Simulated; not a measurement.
# Simulated STM of Pd(111)-(√3×√3)R30°-F, hcp site, part 2 of 4

Aim: Tersoff-Hamann images and vacuum spectra of Pd(111)-(√3×√3)R30°-F, hcp site.

Plane-wave DFT, LDA, built-in PAW (the session's first sound run).

So far, work function, upper face (eV): step 2 (relaxing the slab) 6.77.

## Step 3: Band densities for the images

This step: plane-wave DFT, LDA, built-in PAW; Tersoff-Hamann images.

In the Tersoff-Hamann model the current follows the density of the states between the Fermi level and the bias, at the tip's place. That density is a faint tail, so the mesh is dense, empty bands are added and converged tightly, and narrow windows give the spectrum.

Input file input.yaml:

```yaml
crystal:
  lattice:
    - [4.7642575497, 0.0, 0.0]
    - [2.3821287749, 4.1259680682, 0.0]
    - [0.0, 0.0, 24.9514516457]
  atoms:
    - { symbol: Pd, position: [-1.7e-09, 0.0, 0.3406615423] }
    - { symbol: Pd, position: [0.333333335, 0.3333333317, 0.3406615423] }
    - { symbol: Pd, position: [0.6666666667, 0.6666666683, 0.3406615423] }
    - { symbol: Pd, position: [0.0, 0.6666666667, 0.4306720386] }
    - { symbol: Pd, position: [0.3333333333, 0.0, 0.4306720386] }
    - { symbol: Pd, position: [0.6666666667, 0.3333333333, 0.4306720386] }
    - { symbol: Pd, position: [0.0, 0.3333333333, 0.5178894725] }
    - { symbol: Pd, position: [0.3333333333, 0.6666666667, 0.5178894725] }
    - { symbol: Pd, position: [0.6666666667, 0.0, 0.5168366379] }
    - { symbol: Pd, position: [0.0015582716, 0.0, 0.6051299469] }
    - { symbol: Pd, position: [0.3317750617, 0.334891605, 0.6051299469] }
    - { symbol: Pd, position: [0.6666666667, 0.665108395, 0.6051299469] }
    - { symbol: F, position: [0.6666666667, 1.0, 0.6664897199] }
kpoints:
  mp_grid: { grid: [18, 18, 1] }
hamiltonian:
  xc: lda
scf:
  occupations: { method: fermi_dirac, width: 0.05 }
  convergence: { dr2_threshold: 1.0e-09 }
  n_extra_bands: 26
efield:
  axis: 3
  dipole_correction: true
  ramp_position: 0.97
  ramp_width: 0.06
output:
  band_densities:
    - { e_range: [-0.3, 0] }
    - { e_range: [-1.0, 0] }
    - { e_range: [-2.0, 0] }
    - { e_range: [0, 0.3] }
    - { e_range: [0, 1.0] }
    - { e_range: [0, 2.0] }
    - { e_range: [-2.0, -1.8] }
    - { e_range: [-1.8, -1.6] }
    - { e_range: [-1.6, -1.4] }
    - { e_range: [-1.4, -1.2] }
    - { e_range: [-1.2, -1.0] }
    - { e_range: [-1.0, -0.8] }
    - { e_range: [-0.8, -0.6] }
    - { e_range: [-0.6, -0.4] }
    - { e_range: [-0.4, -0.2] }
    - { e_range: [-0.2, 0.0] }
    - { e_range: [0.0, 0.2] }
    - { e_range: [0.2, 0.4] }
    - { e_range: [0.4, 0.6] }
    - { e_range: [0.6, 0.8] }
    - { e_range: [0.8, 1.0] }
    - { e_range: [1.0, 1.2] }
    - { e_range: [1.2, 1.4] }
    - { e_range: [1.4, 1.6] }
    - { e_range: [1.6, 1.8] }
    - { e_range: [1.8, 2.0] }
  band_residual_tolerance: 0.0001
  dos: { projected: true, e_range: [-5, 4] }
  write_potential: true
  write_density: true
  volumetric_format: npy
basis:
  ecutwfc: "600 eV"
```

Command:

```console
> dft run input.yaml --threads 4 --pin off --max-ram 12288MiB --backend cpu --events-out ev --progress --plain --runs-dir out
```

Numbers of over 12 decimals in the logs are rounded to 6 here.

The program printed:

```text
[...]
Crystal: 13 atoms, lattice volume = 490.475 Å³
Basis set: ecut = 600 eV, 16467 PW (Γ)
Bands: 138, of which v1, the nominal top of the filled ones, is band 112 counted from 1 (111 counted from 0)
Symmetry: 6 space group operations
[...]
k-points: 37 of 324 (time reversal used)
[...]
SCF iter   1: F=—  HF=-82923.458988 eV  |F-HF|=—  |Δ(HF+E_count)|=         —  Δρ=1.34e-2  dr2=4.25e0  ethr=1.77e-3  p=-0.136 e·Å  D=-5.02e-2 V/Å  ΔV_dip=1.25 eV  dr2_dipole=8.95e-1  V_vac-E_F(+/−)=6.32/5.07 eV  ⟨swp⟩=7.6  Hψ=24003  notcnv=0  defer=379
[...]
SCF iter  17: F=-82923.275095 eV  HF=-82923.275095 eV  |F-HF|=5.68e-10  |Δ(HF+E_count)|=  1.60e-10  Δρ=1.33e-7  dr2=1.81e-10  ethr=1.00e-12  p=-0.122 e·Å  D=-4.50e-2 V/Å  ΔV_dip=1.12 eV  dr2_dipole=3.99e-12  V_vac-E_F(+/−)=6.78/5.66 eV  ⟨swp⟩=23.2  Hψ=26343  notcnv=0
SCF 1 converged in 17 iterations: F = -82923.275095 eV  dr2 = 1.81e-10
[...]
SCF converged after 17 iterations
Free energy (F): -82923.275095 eV
[...]
Internal energy: -82923.013105 eV  (E = F + TS)
E sigma→0 (E₀):  -82923.144100 eV
Entropy (-TS):   -0.261990 eV (-20.153 meV/atom)
Fermi energy:    3.232739 eV
Dipole field:    D = -0.045001 V/Å  (p = -0.121978 e·Å, saw-weighted, corrected)
Work function:   Φ+ = 6.7841 eV   Φ− = 5.6612 eV
[...]
--- Band table (eV; the first three rows and the last of 37) ---
  k-point 0: bands = [... 108 lower, 2.9681, 2.9681, 3.0125, 3.0443, 3.0443, 3.1608, 3.1608, 4.0724, ... 22 higher]
  k-point 1: bands = [... 108 lower, 2.9747, 2.9970, 3.0371, 3.0652, 3.0980, 3.1294, 3.1651, 4.2015, ... 22 higher]
  k-point 2: bands = [... 108 lower, 2.9953, 3.0248, 3.0940, 3.1344, 3.1491, 3.2093, 3.2297, 4.4873, ... 22 higher]
  k-point 36: bands = [... 108 lower, 2.8152, 2.8622, 2.8725, 2.8725, 3.1861, 3.1861, 3.2425, 3.3214, ... 22 higher]
--- Band densities, each state counted as filled ---
  window                                       electrons  max residual (eV)  cut levels
  e_range: [-0.3, 0]                            9.925926             2.4e-6           0
  e_range: [-1, 0]                             27.141975             2.5e-6           0
  e_range: [-2, 0]                             49.246914             2.5e-6           0
  e_range: [0, 0.3]                             5.944444             1.3e-5           0
  e_range: [0, 1]                               8.018519             3.3e-5           0
  e_range: [0, 2]                              11.117284             3.3e-5           0
  e_range: [-2, -1.8]                           3.888889             2.0e-6           0
  e_range: [-1.8, -1.6]                         4.802469             1.9e-6           0
  e_range: [-1.6, -1.4]                         4.777778             1.6e-6           0
  e_range: [-1.4, -1.2]                         3.728395             1.7e-6           0
  e_range: [-1.2, -1]                           4.907407             2.1e-6           0
  e_range: [-1, -0.8]                           5.746914             1.7e-6           0
  e_range: [-0.8, -0.6]                         4.055556             2.3e-6           0
  e_range: [-0.6, -0.4]                         5.450617             2.5e-6           0
  e_range: [-0.4, -0.2]                         4.450617             2.2e-6           0
  e_range: [-0.2, 0]                            7.438272             2.4e-6           0
  e_range: [0, 0.2]                             5.314815             1.3e-5           0
  e_range: [0.2, 0.4]                           0.944444             1.2e-5           0
  e_range: [0.4, 0.6]                           0.567901             3.3e-5           0
  e_range: [0.6, 0.8]                           0.592593             2.2e-5           0
  e_range: [0.8, 1]                             0.598765             2.8e-5           0
  e_range: [1, 1.2]                             0.555556             2.3e-5           0
  e_range: [1.2, 1.4]                           0.666667             1.8e-5           0
  e_range: [1.4, 1.6]                           0.666667             1.7e-5           0
  e_range: [1.6, 1.8]                           0.629630             2.1e-5           0
  e_range: [1.8, 2]                             0.580247             1.7e-5           0
```

Run time: 3.6 min. Hardware: 4 threads of Arm Neoverse V2, shared host; peak memory 5.2 GiB; 14 min of CPU time.

This step gave:

```yaml
energy_at_zero_smearing: -82923.1441 eV
work_function_upper_face: 6.784 eV
work_function_lower_face: 5.661 eV
dipole_along_the_normal: -0.1220 e·Å
decay_constant_at_minus_0p3_v: 1.477 Å⁻¹
decay_constant_at_minus_1_v: 1.498 Å⁻¹
decay_constant_at_minus_2_v: 1.533 Å⁻¹
decay_constant_at_plus_0p3_v: 1.388 Å⁻¹
decay_constant_at_plus_1_v: 1.363 Å⁻¹
decay_constant_at_plus_2_v: 1.282 Å⁻¹
step_between_the_vacuum_levels: 1.123 eV
```

Tip height over the top atom over a1 and a2. Constant current at the density 1.885e-07 e/Å^3, sample bias +2 V.

Ten even steps from '0' (4.44 Å) to '9' (4.61 Å):
```
32110113457899998765
43110012346789998865
43210001234678888765
43210000123456777765
43210000012345666655
32210000001234455554
32110000000122334433
22110000000011222222
11100000000001111111
10000001111000000111
00001111111111000000
00001122222222110000
00001223344333211000
00001234455554322100
00001234566665543210
00001234567777654321
10001234678888765432
11001234678999886543
21101134578999987653
32101123567899998764
```
Columns: a1 from 0 to 0.95; rows upwards: a2 from 0 to 0.95.

Tip height over the top atom over a1 and a2. Constant current at the density 1.329e-08 e/Å^3, sample bias -0.3 V.

Ten even steps from '0' (4.24 Å) to '9' (4.75 Å):
```
54211234578899999876
54321123467889999876
64321112356788998877
54321001245677888876
54321000123566777776
54321000012345666665
43321000001234455555
33221000001122334444
22211111011112222333
11111111111111111111
11112222333222111110
00112233444433221000
00012344555554332100
00012345666665543210
00012356677777654321
10012456778888765432
21112356788998877643
32112346788999987654
42112345788999998765
43211235678999999876
```
Columns: a1 from 0 to 0.95; rows upwards: a2 from 0 to 0.95.

Tip height over the top atom over a1 and a2. Constant current at the density 2.842e-06 e/Å^3, sample bias -1 V.

Ten even steps from '_' (2.68 Å) to '@' (3.31 Å):
```
++--::......::==++**##%%@@@@@@@@@@%%##**
++==::........--==++##%%%%@@@@@@@@%%##**
++==--....__..::--==**##%%%%@@@@%%%%##**
++==--....____..::--==****##%%%%%%%%##**
++==--..________..::--==++**########****
==--::..__________..::--==++++********++
==--::..____________..::::--====++++++==
--::::....____________....::------------
::::......____________........::::::::::
........................................
____........::::::::::::::......________
______....::--------------::::....______
______..::::--====++++++====--::..______
______..::--==++++********++==--::..____
______..::--==++**########****++==--..__
..____..::--==****##%%%%%%%%##**++==--..
....__..::--==**##%%%%@@@@%%%%##**++==--
::........--==++##%%%%@@@@@@@@%%##**++==
--::......::==++**##%%@@@@@@@@@@%%##**++
==--......::--==**##%%@@@@@@@@@@@@%%##++
```
Columns: a1 from 0 to 0.95; rows upwards: a2 from 0 to 0.95.

Tip height over the top atom over a1 and a2. Constant current at the density 3.108e-08 e/Å^3, sample bias -1 V.

Values in Å, 12 rows by 16 columns, each cell a mean:
```
4.51 4.45 4.40 4.38 4.39 4.44 4.50 4.56 4.62 4.66 4.68 4.70 4.69 4.67 4.63 4.58
4.52 4.47 4.41 4.37 4.36 4.39 4.44 4.49 4.56 4.60 4.64 4.66 4.67 4.65 4.63 4.59
4.52 4.47 4.42 4.37 4.35 4.35 4.38 4.42 4.48 4.53 4.57 4.60 4.62 4.62 4.60 4.57
4.49 4.45 4.41 4.37 4.34 4.33 4.34 4.36 4.40 4.45 4.48 4.52 4.54 4.55 4.54 4.52
4.45 4.43 4.40 4.37 4.35 4.34 4.34 4.35 4.37 4.39 4.41 4.44 4.46 4.47 4.47 4.47
4.40 4.39 4.39 4.38 4.38 4.38 4.38 4.38 4.38 4.38 4.38 4.39 4.40 4.40 4.40 4.40
4.35 4.36 4.37 4.39 4.41 4.43 4.44 4.45 4.44 4.43 4.42 4.40 4.38 4.36 4.35 4.35
4.33 4.34 4.37 4.40 4.44 4.47 4.50 4.52 4.52 4.51 4.49 4.46 4.42 4.39 4.36 4.34
4.34 4.34 4.37 4.41 4.46 4.51 4.55 4.57 4.59 4.59 4.57 4.54 4.50 4.45 4.40 4.36
4.37 4.36 4.37 4.41 4.47 4.52 4.57 4.61 4.64 4.65 4.64 4.62 4.58 4.54 4.48 4.42
4.42 4.38 4.38 4.40 4.45 4.51 4.57 4.62 4.66 4.68 4.69 4.68 4.64 4.60 4.55 4.49
4.47 4.42 4.39 4.39 4.43 4.49 4.55 4.60 4.66 4.69 4.70 4.70 4.68 4.65 4.60 4.54
```
Columns: a1 from 0 to 0.95; rows upwards: a2 from 0 to 0.95.

Density over a1 and a2. Constant height 4.5 Å over the top atom, sample bias -1 V.

Ten even steps from '_' (1.93 × 1e-8 e/Å³) to '@' (5.98 × 1e-8 e/Å³):
```
--::..______..::--++**##%%@@@@@@%%##++==
--::..______....::==++**##%%@@@@%%##**==
--::..________....--==++**##%%%%####**++
--::....________..::--==++****####**++==
--::....__________..::::--==++++++++++==
--::....____________....::----========--
::....________________....::::--------::
......____________________....::::::::::
....________________________............
________________________________________
__________................______________
__________....::::::::::......__________
________....::::--------::::....________
________....::----========----::....____
________..::::--==++++++++++==--::....__
________..::--==++****####**++==--::....
________....--==++**##%%%%####**++--::..
..______....::==++**##%%@@@@%%##**==--::
::..______..::--++**##%%@@@@@@%%##++==--
::....____..::--==++##%%@@@@@@@@%%**++--
```
Columns: a1 from 0 to 0.95; rows upwards: a2 from 0 to 0.95.

Local density of states 4 A over the top atom against energy, zero at the Fermi level; values in e/(Å³ eV):

```csv
energy (eV),mean over the cell,over F (atom 13),over Pd (atom 10)
-1.90,2.8e-8,4.8e-8,2.7e-8
-1.70,4.1e-8,6.7e-8,3.9e-8
-1.50,4.7e-8,6.4e-8,4.6e-8
-1.30,5.0e-8,1.2e-7,4.5e-8
-1.10,9.8e-8,2.3e-7,9.2e-8
-0.90,7.4e-8,1.3e-7,7.3e-8
-0.70,6.7e-8,1.2e-7,6.6e-8
-0.50,2.0e-7,4.1e-7,2.0e-7
-0.30,7.9e-8,1.7e-7,7.5e-8
-0.10,2.6e-7,6.6e-7,2.5e-7
0.10,2.4e-7,3.8e-7,2.3e-7
0.30,2.6e-7,4.7e-7,2.6e-7
0.50,2.6e-7,4.3e-7,2.5e-7
0.70,2.0e-7,3.6e-7,1.9e-7
0.90,2.5e-7,3.7e-7,2.4e-7
1.10,2.1e-7,2.6e-7,2.1e-7
1.30,3.3e-7,5.0e-7,3.3e-7
1.50,6.7e-7,8.8e-7,6.6e-7
1.70,2.9e-7,3.4e-7,2.9e-7
1.90,6.8e-7,8.1e-7,6.8e-7
```

States from 0 to 2 eV. Planar mean of the window's density against height over the top atom:

```csv
height over the top atom (Å),planar mean of the window's density (e/Å³)
1.50,4.3e-4
1.75,2.2e-4
2.00,1.2e-4
2.25,6.2e-5
2.50,3.3e-5
2.75,1.7e-5
3.00,8.9e-6
3.25,4.7e-6
3.50,2.4e-6
3.75,1.3e-6
4.00,6.8e-7
4.25,3.6e-7
4.50,1.9e-7
4.75,1.0e-7
5.00,5.3e-8
5.25,2.8e-8
5.50,1.5e-8
5.75,7.8e-9
6.00,4.0e-9
6.25,2.0e-9
6.50,9.5e-10
6.75,4.1e-10
```

Projected DOS per atom over height of the atomic layer and energy from the Fermi level. Layers: Pd3 Pd3 Pd3 Pd3 F from below.

Ten even steps from '0' (0.01 states/eV) to '9' (2.81 states/eV), each cell a mean:
```
00000
00000
00000
00000
00000
00000
00000
00000
00000
57771
77771
85481
85471
75561
84471
85560
89980
44430
55541
55553
47634
18825
```
Columns: height of the atomic layer (Å) from 8.5 to 16.6 (not evenly spaced); rows upwards: energy from the Fermi level (eV) from -4.97 to 3.92.

Band density in the ca plane at fractional y = 0.000, with atoms of Pd and F within 0.2 Å of it.

Ten steps, logarithmic in the rise over the least value, from '0' (0.00 Å⁻³) to '9' (0.65 Å⁻³), each cell a mean:
```
78886200100001110368997310000000000000000000
56764101110134542147764101000000000000000000
23431001100367885224431343200000000000000000
11110000001489997411102676310000000000000000
10000000101589997410002786310000000000000000
11110023331368875201101454200000000000000000
11110246764135542101110011000000000000000000
00101368996212210000110000000000000000000000
00001379996200000000010000000000000000000000
22211368986200100112321100000000000000000000
45542146663101110245653200000000000000000000
68874113321000101368875310000000000000000000
89996200000000001489997410000000000000000000
```
Columns run along c (16.0 Å, from fractional 0.32 to 0.96 of the cell), rows up along a (4.8 Å). Atoms in or near the plane, at fractional coordinates: Pd at (0.34, 0.00), Pd at (0.43, 0.33), Pd at (0.52, 0.67), Pd at (0.61, 0.00), F at (0.67, 0.67).

Band density in the ca plane at fractional y = 0.000, with atoms of Pd and F within 0.2 Å of it.

Values in Å⁻³, 7 rows by 16 columns, each cell a mean:
```
0.7 0.5 0.0 0.0 0.0 0.1 0.2 0.9 0.1 0.0 0.0 0.0 0.0 0.0 0.0 0.0
0.1 0.0 0.0 0.0 0.3 0.7 0.0 0.1 0.2 0.1 0.0 0.0 0.0 0.0 0.0 0.0
0.0 0.0 0.0 0.0 0.4 0.9 0.0 0.0 0.3 0.2 0.0 0.0 0.0 0.0 0.0 0.0
0.0 0.0 0.3 0.3 0.1 0.2 0.0 0.0 0.0 0.0 0.0 0.0 0.0 0.0 0.0 0.0
0.0 0.0 0.6 0.8 0.0 0.0 0.0 0.0 0.0 0.0 0.0 0.0 0.0 0.0 0.0 0.0
0.2 0.1 0.2 0.3 0.0 0.0 0.1 0.2 0.1 0.0 0.0 0.0 0.0 0.0 0.0 0.0
1.0 0.6 0.0 0.0 0.0 0.0 0.3 1.2 0.2 0.0 0.0 0.0 0.0 0.0 0.0 0.0
```
Columns run along c (16.0 Å, from fractional 0.32 to 0.96 of the cell), rows up along a (4.8 Å). Atoms in or near the plane, at fractional coordinates: Pd at (0.34, 0.00), Pd at (0.43, 0.33), Pd at (0.52, 0.67), Pd at (0.61, 0.00), F at (0.67, 0.67).

Band density in the ca plane at fractional y = 0.000, with atoms of Pd and F within 0.2 Å of it.

Ten steps, logarithmic in the rise over the least value, from '0' (0.0 Å⁻³) to '9' (2.7 Å⁻³), each cell a mean:
```
89996311111012211479996310000000000000000000
67775211221135532357774111000000000000000000
34442111211368864224441354200000000000000000
22221011111479986211212687410000000000000000
22211011111478986211102787410000000000000000
22221123332357885211211454200000000000000000
22221257764234553112210011000000000000000000
22211368986212221011111000000000000000000000
22211368986311110011111100000000000000000000
33322368886211111123332110000000000000000000
56653235664211211246654310000000000000000000
78885212332111111368986420000000000000000000
89996311111001111479997410000000000000000000
```
Columns run along c (16.0 Å, from fractional 0.32 to 0.96 of the cell), rows up along a (4.8 Å). Atoms in or near the plane, at fractional coordinates: Pd at (0.34, 0.00), Pd at (0.43, 0.33), Pd at (0.52, 0.67), Pd at (0.61, 0.00), F at (0.67, 0.67).

By hand: a state at energy E under a flat barrier decays with κ = 0.512 √(barrier in eV) Å⁻¹. For the window at +0.3 V the mean barrier is 6.78 − (+0.15) = 6.63 eV, so κ = 1.32 Å⁻¹ for states at the zone centre; the fit gives 1.39 Å⁻¹. It is larger, as for states with momentum along the surface, which decay faster.

Over the biases and setpoints the corrugation runs from 0.16 to 0.87 Å.

[end of part 2 of 4]

[Logs are printed without paths, hosts, clocks, repeated set-up lines and the standing remarks that a program may print on its own settings, such as how far it seeks lower states.]

[Hosts, paths, dates, database ids (printed as entryN), source tags and the programs' standing remarks are cut or masked in the printed files.]
